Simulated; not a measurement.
# SnCl2 (model cell, started as CdI2 type): following an unstable mode, part 2 of 2

Which phase does SnCl2 (model cell, started as CdI2 type) fall into along its unstable mode, and how much energy does it gain?

DFT PBEsol, scalar-relativistic, plane waves, PAW.

So far, highest frequency on the path or at a solved wavevector (cm⁻¹): step 2 (the dispersion) 218. Also lowest frequency on the path (cm⁻¹): step 2 -89.9.

The structure was built from a prototype and need not be the compound's stable phase.

### Step 4. The mode frozen in, largest atomic shift 0.32 Å

The atoms are moved along the unstable eigenvector, the largest shift by 0.32 Å, with the cell fixed.

Input file input.yaml:

```yaml
crystal:
  lattice:
    - [0.0, 0.0, -6.1865968417]
    - [0.0, -7.2823598356, 0.0]
    - [-6.3067086171, -3.6411799178, 0.0]
  atoms:
    - { symbol: Sn, position: [-0.0057334317, 1.453e-07, -1.453e-07] }
    - { symbol: Sn, position: [0.0057334317, 0.6666665214, 0.666666812] }
    - { symbol: Sn, position: [0.0, 0.3333333333, 0.3333333333] }
    - { symbol: Cl, position: [0.7596865303, 0.3840714649, 0.6412974249] }
    - { symbol: Cl, position: [0.7596865329, -0.0253692418, 0.3840714649] }
    - { symbol: Cl, position: [0.7596865316, 0.6412968566, -0.0253698101] }
    - { symbol: Cl, position: [0.2403134671, 0.6920359084, 0.2825952018] }
    - { symbol: Cl, position: [0.2403134697, 0.2825952018, 0.0253692418] }
    - { symbol: Cl, position: [0.2403134684, 0.0253698101, 0.6920364768] }
kpoints:
  mp_grid: { grid: [4, 6, 6] }
hamiltonian:
  xc: pbesol
scf:
  occupations: { method: gaussian, width: 0.02 }
output:
  forces: true
  stress: true
  eigenvalues: true
```

Command:

```bash
$ dft run input.yaml --threads 4 --pin off --max-ram 7168MiB --backend cpu --events-out ev --progress --plain --runs-dir out
```

Numbers of over 12 decimals in the logs are rounded to 6 here.

Log:

```text
[...]
k-point 0: bands = [... 38 lower, 1.0337, 1.6948, 2.5959, 2.6602, 5.3663, 6.8466, 6.8466, 7.3753, ... 3 higher]
  k-point 1: bands = [... 38 lower, 1.0379, 1.9995, 2.5661, 2.6520, 5.5681, 6.6505, 6.8626, 7.0023, ... 3 higher]
  k-point 2: bands = [... 38 lower, 1.0427, 2.3813, 2.4931, 2.6367, 6.0049, 6.3536, 6.4994, 6.7235, ... 3 higher]
  k-point 29: bands = [... 38 lower, 0.9070, 2.3697, 2.4410, 2.4410, 5.9938, 6.2404, 6.2404, 7.2854, ... 3 higher]
[key lines of the parts left out:]
SCF converged after 7 iterations
Free energy (F): -24222.720268 eV
Fermi energy:    3.981976 eV
P = ⅓ Tr σ = 0.3388 GPa (3.388 kbar)
```

Wall time 7.1 s (4 threads of Arm Neoverse V1, shared host); peak memory 0.84 GiB.

This step gave:

```
pressure                         : 0.3388 GPa
gap on the k-mesh                : 2.372 eV
energy from the undistorted cell : -13.41 meV/atom
```

The energy, extrapolated to zero smearing, is -13.41 meV/atom against the undistorted cell.

The run ends at a pressure of 0.34 GPa, with forces up to 0.27 eV/Å.

### Step 5. Energy along the mode, all amplitudes (two of the runs are shown above)

An imaginary frequency means negative curvature, so the energy should fall and then rise again as anharmonic terms take over.

This step gave:

```
depth at the lowest point sampled  : 13.41 meV/atom
largest atomic shift at that point : 0.32 Å
```

Table of energy from the parent by largest atomic shift:

| largest atomic shift (Å) | energy from the parent (meV/atom) |
| --- | --- |
| 0.000 | 0 |
| 0.040 | -0.378 |
| 0.080 | -1.48 |
| 0.140 | -4.22 |
| 0.220 | -8.90 |
| 0.320 | -13.4 |
| 0.450 | -9.40 |
| 0.600 | 22.9 |

Displacement at unit largest shift by atom:

| atom | x (Å) | y (Å) | z (Å) | size |
| --- | --- | --- | --- | --- |
| Sn1 | 0.00 | 0.00 | 0.11 | 0.11 |
| Sn2 | 0.00 | 0.00 | -0.11 | 0.11 |
| Sn3 | 0.00 | 0.00 | 0.00 | 0.00 |
| Cl4 | 0.50 | -0.87 | 0.00 | 1.00 |
| Cl5 | -1.00 | 0.00 | 0.00 | 1.00 |
| Cl6 | 0.50 | 0.87 | 0.00 | 1.00 |
| Cl7 | 1.00 | 0.00 | 0.00 | 1.00 |
| Cl8 | -0.50 | 0.87 | 0.00 | 1.00 |
| Cl9 | -0.50 | -0.87 | 0.00 | 1.00 |

The lowest of the steps tried is at 0.32 Å, 13.4 meV/atom below the parent; the bottom of the well need not coincide with a step.

### Step 6. Relaxation from the frozen mode

Starting from the lowest point found, all atoms and the cell are let go, so that strain and other modes of the same symmetry can join in.

Edit input.yaml of step 4 so:

```diff
@@ -20,3 +20,3 @@
 scf:
-  occupations: { method: gaussian, width: 0.02 }
+  occupations: { method: fixed }
 output:
@@ -25 +25,6 @@
   eigenvalues: true
+relax:
+  adjacent_minimum: "off"
+  f_tol: 0.002
+  max_steps: 120
+  cell: { stress_tol: 0.03 }
```

Log:

```text
[...]
Crystal: 9 atoms, lattice volume = 284.136 Å³
Basis set: ecut = 420 eV, 5541 PW (Γ), exchange–correlation on 90×100×100 points (8 copies of the dense FFT grid, shifted against one another)
Bands: 51, of which v1, the nominal top of the filled ones, is band 42 counted from 1 (41 counted from 0)
Symmetry: 6 space group operations
[...]
k-points: 30 of 144
[...]
SCF iter   1: F=—  HF=-24222.742869 eV  |F-HF|=—  |Δ(HF+E_count)|=         —  Δρ=3.95e-3  dr2=7.19e-2  ethr=1.77e-3  ⟨swp⟩=5.0  Hψ=5254  notcnv=0  defer=163
[...]
SCF iter   7: F=-24222.720268 eV  HF=-24222.720268 eV  |F-HF|=3.04e-8  |Δ(HF+E_count)|=   3.16e-7  Δρ=1.76e-6  dr2=1.55e-8  ethr=1.19e-10  ⟨swp⟩=12.0  Hψ=7651  notcnv=0
SCF 1 converged in 7 iterations: F = -24222.720268 eV  dr2 = 1.55e-8
[...]
relax step   1: F+E_penalty+E_count = -24222.72026845 eV  Δ(F+E_penalty+E_count) = +0.000e0 eV  max|allowed force component| = 2.742e-1 eV/Å  Δτ_max = 0.0000 Å  P = +0.339 GPa  Ω = 284.136 Å³  (7 SCF iters, dr2 threshold 1.00e-7 eV, accepted)
Crystal: 9 atoms, lattice volume = 290.645 Å³
Basis set: ecut = 420 eV, 5685 PW (Γ), exchange–correlation on 90×100×100 points (8 copies of the dense FFT grid, shifted against one another)
[...]
iter 1 solved again at ethr=1.99e-4 eV; its pass at ethr=3.10e-3 eV (dr2=1.67e-1 eV) is discarded
[...]
SCF iter   6: F=-24222.804443 eV  HF=-24222.804442 eV  |F-HF|=3.52e-7  |Δ(HF+E_count)|=   2.83e-6  Δρ=1.14e-5  dr2=6.69e-7  ethr=1.07e-9  ⟨swp⟩=12.3  Hψ=8495  notcnv=0
SCF 2 converged in 6 iterations: F = -24222.804443 eV  dr2 = 6.69e-7
relax step   2: F+E_penalty+E_count = -24222.80444271 eV  Δ(F+E_penalty+E_count) = -8.417e-2 eV  max|allowed force component| = 1.058e-1 eV/Å  Δτ_max = 0.1383 Å  P = -0.139 GPa  Ω = 290.645 Å³  energy of the carried Pulay correction = -6.268e-4 eV  (6 SCF iters, dr2 threshold 9.00e-7 eV, accepted)
Crystal: 9 atoms, lattice volume = 289.545 Å³
Basis set: ecut = 420 eV, 5649 PW (Γ), exchange–correlation on 90×100×100 points (8 copies of the dense FFT grid, shifted against one another)
[...]
SCF iter   6: F=-24222.823693 eV  HF=-24222.823692 eV  |F-HF|=6.35e-7  |Δ(HF+E_count)|=   2.55e-6  Δρ=1.01e-5  dr2=4.08e-7  ethr=8.33e-10  ⟨swp⟩=12.2  Hψ=8301  notcnv=0
SCF 3 converged in 6 iterations: F = -24222.823693 eV  dr2 = 4.08e-7
relax step   3: F+E_penalty+E_count = -24222.82369297 eV  Δ(F+E_penalty+E_count) = -1.925e-2 eV  max|allowed force component| = 1.508e-1 eV/Å  Δτ_max = 0.1948 Å  P = -0.407 GPa  Ω = 289.545 Å³  energy of the carried Pulay correction = -5.219e-4 eV  (6 SCF iters, dr2 threshold 7.00e-7 eV, accepted)
[... from here on, the SCF cycles and remarks between the steps are left out ...]
relax step   4: F+E_penalty+E_count = -24222.83746665 eV  Δ(F+E_penalty+E_count) = -1.377e-2 eV  max|allowed force component| = 2.753e-2 eV/Å  Δτ_max = 0.0573 Å  P = +0.037 GPa  Ω = 288.304 Å³  energy of the carried Pulay correction = -4.030e-4 eV  (5 SCF iters, dr2 threshold 9.00e-7 eV, accepted)
relax step   5: F+E_penalty+E_count = -24222.84163822 eV  Δ(F+E_penalty+E_count) = -4.172e-3 eV  max|allowed force component| = 5.585e-3 eV/Å  Δτ_max = 0.0191 Å  P = -0.043 GPa  Ω = 285.743 Å³  energy of the carried Pulay correction = -1.561e-4 eV  (6 SCF iters, dr2 threshold 4.74e-8 eV, accepted)
relax step   6: F+E_penalty+E_count = -24222.86155206 eV  Δ(F+E_penalty+E_count) = -1.991e-2 eV  max|allowed force component| = 2.878e-2 eV/Å  Δτ_max = 0.0777 Å  P = -0.122 GPa  Ω = 271.504 Å³  energy of the carried Pulay correction = +1.259e-3 eV  (7 SCF iters, dr2 threshold 8.74e-8 eV, accepted)
relax step   7: F+E_penalty+E_count = -24222.88056345 eV  Δ(F+E_penalty+E_count) = -1.901e-2 eV  max|allowed force component| = 9.036e-2 eV/Å  Δτ_max = 0.0530 Å  P = +0.076 GPa  Ω = 258.905 Å³  energy of the carried Pulay correction = +2.572e-3 eV  (6 SCF iters, dr2 threshold 2.86e-7 eV, accepted)
relax step   8: F+E_penalty+E_count = -24222.89186014 eV  Δ(F+E_penalty+E_count) = -1.130e-2 eV  max|allowed force component| = 1.745e-1 eV/Å  Δτ_max = 0.0853 Å  P = +0.297 GPa  Ω = 247.751 Å³  energy of the carried Pulay correction = +3.787e-3 eV  (6 SCF iters, dr2 threshold 5.10e-7 eV, accepted)
relax step   9: F+E_penalty+E_count = -24222.89426757 eV  Δ(F+E_penalty+E_count) = -2.407e-3 eV  max|allowed force component| = 9.864e-2 eV/Å  Δτ_max = 0.0390 Å  P = +0.007 GPa  Ω = 250.797 Å³  energy of the carried Pulay correction = +3.451e-3 eV  (5 SCF iters, dr2 threshold 9.00e-7 eV, accepted)
relax step  10: F+E_penalty+E_count = -24222.90486461 eV  Δ(F+E_penalty+E_count) = -1.060e-2 eV  max|allowed force component| = 3.781e-2 eV/Å  Δτ_max = 0.0554 Å  P = -0.038 GPa  Ω = 245.724 Å³  energy of the carried Pulay correction = +4.014e-3 eV  (5 SCF iters, dr2 threshold 6.08e-7 eV, accepted)
relax step  11: F+E_penalty+E_count = -24222.90504146 eV  Δ(F+E_penalty+E_count) = -1.768e-4 eV  max|allowed force component| = 5.771e-2 eV/Å  Δτ_max = 0.0401 Å  P = +0.204 GPa  Ω = 241.101 Å³  energy of the carried Pulay correction = +4.537e-3 eV  (6 SCF iters, dr2 threshold 8.93e-8 eV, rejected (line search))
relax step  12: F+E_penalty+E_count = -24222.90650866 eV  Δ(F+E_penalty+E_count) = -1.644e-3 eV  max|allowed force component| = 1.286e-2 eV/Å  Δτ_max = 0.0195 Å  P = -0.044 GPa  Ω = 244.217 Å³  energy of the carried Pulay correction = +4.183e-3 eV  (9 SCF iters, accepted)
relax step  13: F+E_penalty+E_count = -24222.90857415 eV  Δ(F+E_penalty+E_count) = -2.065e-3 eV  max|allowed force component| = 3.305e-2 eV/Å  Δτ_max = 0.0736 Å  P = +0.114 GPa  Ω = 237.631 Å³  energy of the carried Pulay correction = +4.935e-3 eV  (7 SCF iters, dr2 threshold 1.03e-8 eV, accepted)
relax step  14: F+E_penalty+E_count = -24222.90889695 eV  Δ(F+E_penalty+E_count) = -3.228e-4 eV  max|allowed force component| = 3.314e-3 eV/Å  Δτ_max = 0.0110 Å  P = -0.014 GPa  Ω = 239.649 Å³  energy of the carried Pulay correction = +4.703e-3 eV  (5 SCF iters, dr2 threshold 6.83e-8 eV, accepted)
relax step  15: F+E_penalty+E_count = -24222.90897041 eV  Δ(F+E_penalty+E_count) = -7.346e-5 eV  max|allowed force component| = 3.356e-3 eV/Å  Δτ_max = 0.0115 Å  P = +0.010 GPa  Ω = 239.090 Å³  energy of the carried Pulay correction = +4.767e-3 eV  (7 SCF iters, dr2 threshold 6.87e-10 eV, accepted)
relax step  16: F+E_penalty+E_count = -24222.90899294 eV  Δ(F+E_penalty+E_count) = -2.253e-5 eV  max|allowed force component| = 6.341e-4 eV/Å  Δτ_max = 0.0029 Å  P = +0.002 GPa  Ω = 239.102 Å³  energy of the carried Pulay correction = +4.766e-3 eV  (5 SCF iters, dr2 threshold 7.04e-10 eV, accepted)
Basis set: ecut = 420 eV, 4661 PW (Γ), exchange–correlation on 72×100×100 points (8 copies of the dense FFT grid, shifted against one another)
[...]
SCF iter   5: F=-24222.907537 eV  HF=-24222.907537 eV  |F-HF|=0.00e0  |Δ(HF+E_count)|=  7.64e-11  Δρ=1.21e-7  dr2=2.87e-11  ethr=1.00e-12  ⟨swp⟩=12.6  Hψ=8338  notcnv=0
SCF 17 converged in 5 iterations: F = -24222.907537 eV  dr2 = 2.87e-11
relax step  17: F+E_penalty+E_count = -24222.90753715 eV  Δ(F+E_penalty+E_count) = +1.456e-3 eV  max|allowed force component| = 1.078e-3 eV/Å  Δτ_max = 0.0000 Å  P = -0.002 GPa  Ω = 239.102 Å³  stress off target by 1.08e-2 GPa  SCF on the basis re-selected at this cell (its energy is not comparable with the rows above)  (5 SCF iters)
basis re-selected at this cell: Δ(F+E_penalty+E_count) = +1.456e-3 eV, ΔP = -0.004 GPa vs the last step (what re-selecting the basis moved, of the pressure what is left beyond the Pulay correction that the steps carried, after the strain that the cell walked since its last selection, with what the two solves' SCF thresholds leave and, on support functions, any second-order correction that the steps lacked; it is no measure of the basis error at this ecutwfc). The dense FFT grid was sized anew with the basis: this SCF ran on 36×50×50 points, the steps before it on 45×50×50, so part of this shift can come from that change (see relax.cell in the input reference). [rest of the remark cut]
SCF converged after 5 iterations
Free energy (F): -24222.907537 eV
[...]
Internal energy: -24222.907537 eV  (E = F + TS)
E sigma→0 (E₀):  -24222.907537 eV
Fermi energy:    4.477532 eV
[...]
--- Forces (eV/Å), atoms counted from 1 ---
  atom   1  Sn    -0.00000000     0.00000000     0.00107754
  atom   2  Sn     0.00000000    -0.00000000    -0.00107754
  atom   3  Sn     0.00000000     0.00000000     0.00000000
  atom   4  Cl     0.00055294     0.00028829     0.00083352
  atom   5  Cl    -0.00002681    -0.00062301     0.00083352
  atom   6  Cl    -0.00052614     0.00033472     0.00083352
  atom   7  Cl     0.00002681     0.00062301    -0.00083352
  atom   8  Cl    -0.00055294    -0.00028829    -0.00083352
  atom   9  Cl     0.00052614    -0.00033472    -0.00083352
  max |Σ_I F_I| component: 2.49e-18 eV/Å
--- Stress (GPa, compression-positive) ---
        0.001804       0.000000      -0.000000
       -0.000000       0.001804       0.000000
       -0.000000       0.000000      -0.010839
  P = ⅓ Tr σ = -0.0024 GPa (-0.024 kbar)
--- Band table (eV; the first three rows and the last of 30) ---
  k-point 0: bands = [... 38 lower, 2.7411, 2.7708, 4.0233, 4.3230, 7.3863, 8.2079, 8.2079, 8.8789, ... 5 higher]
  k-point 1: bands = [... 38 lower, 2.8443, 3.2952, 4.0234, 4.2776, 7.5111, 8.0694, 8.2522, 8.7062, ... 5 higher]
  k-point 2: bands = [... 38 lower, 2.9423, 3.8117, 3.9875, 4.2567, 7.7650, 7.8649, 8.2284, 8.4229, ... 5 higher]
  k-point 29: bands = [... 38 lower, 2.9817, 3.8602, 3.8602, 4.2268, 7.2426, 8.2312, 8.2312, 8.9978, ... 5 higher]
--- Relaxed structure (16 steps of the walk, 15 accepted, 1 SCFs on fresh bases) ---
  F+E_penalty+E_count = -24222.90753715 eV   max|allowed force component| = 1.078e-3 eV/Å   (the final SCF, on the basis selected at the relaxed cell)
  cell:  # Å, volume = 239.1024 Å³
    - [0, 0, -4.940989]
    - [5.567270286008231e-18, -7.475147, 0]
    - [-6.473667, -3.737574, 0]
  atoms:
    - { symbol: Sn, position: [-0.108130, -5.7593362708521216e-18, 1.2994696186486352e-17] }
    - { symbol: Sn, position: [0.108130, 0.666667, 0.666667] }
    - { symbol: Sn, position: [8.21728593272863e-19, 0.333333, 0.333333] }
    - { symbol: Cl, position: [0.749876, 0.419013, 0.625674] }
    - { symbol: Cl, position: [0.749876, -0.044687, 0.419013] }
    - { symbol: Cl, position: [0.749876, 0.625674, -0.044687] }
    - { symbol: Cl, position: [0.250124, 0.711353, 0.247654] }
    - { symbol: Cl, position: [0.250124, 0.247654, 0.040993] }
    - { symbol: Cl, position: [0.250124, 0.040993, 0.711353] }
```

Run time: 2.3 min. Hardware: 4 threads; peak memory 0.88 GiB.

The steps of the relaxation:

| step | energy less that of the first step (eV) | largest force component (eV/Å) | pressure (GPa) | volume (Å³) |
| --- | --- | --- | --- | --- |
| 1 | 0.0000 | 0.2742 | 0.34 | 284.14 |
| 2 | -0.0842 | 0.1058 | -0.14 | 290.64 |
| 3 | -0.1034 | 0.1508 | -0.41 | 289.54 |
| 4 | -0.1172 | 0.0275 | 0.04 | 288.30 |
| 5 | -0.1214 | 0.0056 | -0.04 | 285.74 |
| 6 | -0.1413 | 0.0288 | -0.12 | 271.50 |
| 7 | -0.1603 | 0.0904 | 0.08 | 258.91 |
| 8 | -0.1716 | 0.1745 | 0.30 | 247.75 |
| 9 | -0.1740 | 0.0986 | 0.01 | 250.80 |
| 10 | -0.1846 | 0.0378 | -0.04 | 245.72 |
| 11 | -0.1848 | 0.0577 | 0.20 | 241.10 |
| 12 | -0.1862 | 0.0129 | -0.04 | 244.22 |
| 13 | -0.1883 | 0.0330 | 0.11 | 237.63 |
| 14 | -0.1886 | 0.0033 | -0.01 | 239.65 |
| 15 | -0.1887 | 0.0034 | 0.01 | 239.09 |
| 16 | -0.1887 | 0.0006 | 0.00 | 239.10 |
| 17* | -0.1873 | 0.0011 | 0.00 | 239.10 |

Relaxation steps marked * repeat the geometry before them on a plane-wave basis chosen anew for their cell, so energy and pressure can jump there. Relaxation step 11 was tried and not accepted.

Forces are held to the 6 operations that the run works with; a distortion that breaks them can't arise in this run.

| cell as run | before | after | change |
| --- | --- | --- | --- |
| a (Å) | 6.187 | 4.941 | -20.1 % |
| b (Å) | 7.282 | 7.475 | +2.6 % |
| c (Å) | 7.282 | 7.475 | +2.6 % |
| volume (Å³/atom) | 31.57 | 26.57 | -15.8 % |

The atoms that moved most (Å, as changes of fractional coordinates times the final cell):

| atom | dx | dy | dz | length |
| --- | --- | --- | --- | --- |
| Sn1 | 0.000 | 0.000 | 0.506 | 0.506 |
| Sn2 | 0.000 | 0.000 | -0.506 | 0.506 |
| Cl4 | 0.101 | -0.203 | 0.048 | 0.232 |
| Cl8 | -0.101 | 0.203 | -0.048 | 0.232 |
| Cl7 | 0.226 | -0.014 | -0.048 | 0.232 |
| Cl5 | -0.226 | 0.014 | 0.048 | 0.232 |
| Cl6 | 0.125 | 0.189 | 0.048 | 0.232 |
| Cl9 | -0.125 | -0.189 | -0.048 | 0.232 |

The relaxed structure:

```cif
data_structure
_symmetry_space_group_name_H-M 'P 1'
_symmetry_Int_Tables_number 1
_cell_length_a 4.9410
_cell_length_b 7.4751
_cell_length_c 7.4751
_cell_angle_alpha 60.000
_cell_angle_beta 90.000
_cell_angle_gamma 90.000
_cell_volume 239.10
loop_
_atom_site_label
_atom_site_type_symbol
_atom_site_fract_x
_atom_site_fract_y
_atom_site_fract_z
_atom_site_occupancy
Sn1 Sn 0.89187 0.00000 0.00000 1
Sn2 Sn 0.10813 0.66667 0.66667 1
Sn3 Sn 0.00000 0.33333 0.33333 1
Cl4 Cl 0.74988 0.41901 0.62567 1
Cl5 Cl 0.74988 0.95531 0.41901 1
Cl6 Cl 0.74988 0.62567 0.95531 1
Cl7 Cl 0.25012 0.71135 0.24765 1
Cl8 Cl 0.25012 0.24765 0.04099 1
Cl9 Cl 0.25012 0.04099 0.71135 1
```

Numbers from this step:

* pressure: -0.002410 GPa
* gap on the k-mesh: 2.263 eV
* volume per atom: 26.57 Å³

The distorted start has space group P-3; the relaxation ends in P-3.

### Step 7. What came out

```
unstable mode of the parent                                                      : q = (0.333, 0.333, 0), 74i cm⁻¹
depth at the lowest point sampled                                                : 13.4 meV/atom
largest atomic shift at that point                                               : 0.32 Å
space group reached (within 0.01 Å)                                              : P-3
energy gained over the parent (first relaxation, on the mesh of the frozen mode) : 34.2 meV/atom
volume per atom, phase reached                                                   : 26.6 Å³
gap on the k-mesh, phase reached                                                 : 2.26 eV
```

What this shows: Along this mode the structure falls into P-3, 34.2 meV/atom below the parent. At the parent's cell the well is 13.41 meV/atom deep on the steps tried, with its lowest point at a shift of 0.32 Å. Relaxing atoms and cell changes the gain by +20.81 meV/atom against the lowest step (energies at zero smearing). Most of the total comes from this relaxation. The modes of the phase reached were not computed on this path. Of the 2 patterns followed to their end from this parent, this one reaches the lowest energy. Each path keeps the symmetry of its pattern, so a lower phase may lie along a pattern not tried. The program warns that the interpolation holds no quadrupole term, so branches close to Γ can be off in this crystal. The volume moved by more than a tenth on the k mesh of the start, so the energy gain is rough. Spin-orbit coupling is left out, which can matter for the heavy elements here. The starting cell was built on a prototype and not taken from a measurement, so the phase need not exist.

[Logs are printed without paths, hosts, clocks, repeated set-up lines and the standing remarks that a program may print on its own settings, such as how far it seeks lower states.]

[Hosts, paths, dates, database ids (printed as entryN), source tags and the programs' standing remarks are cut or masked in the printed files.]
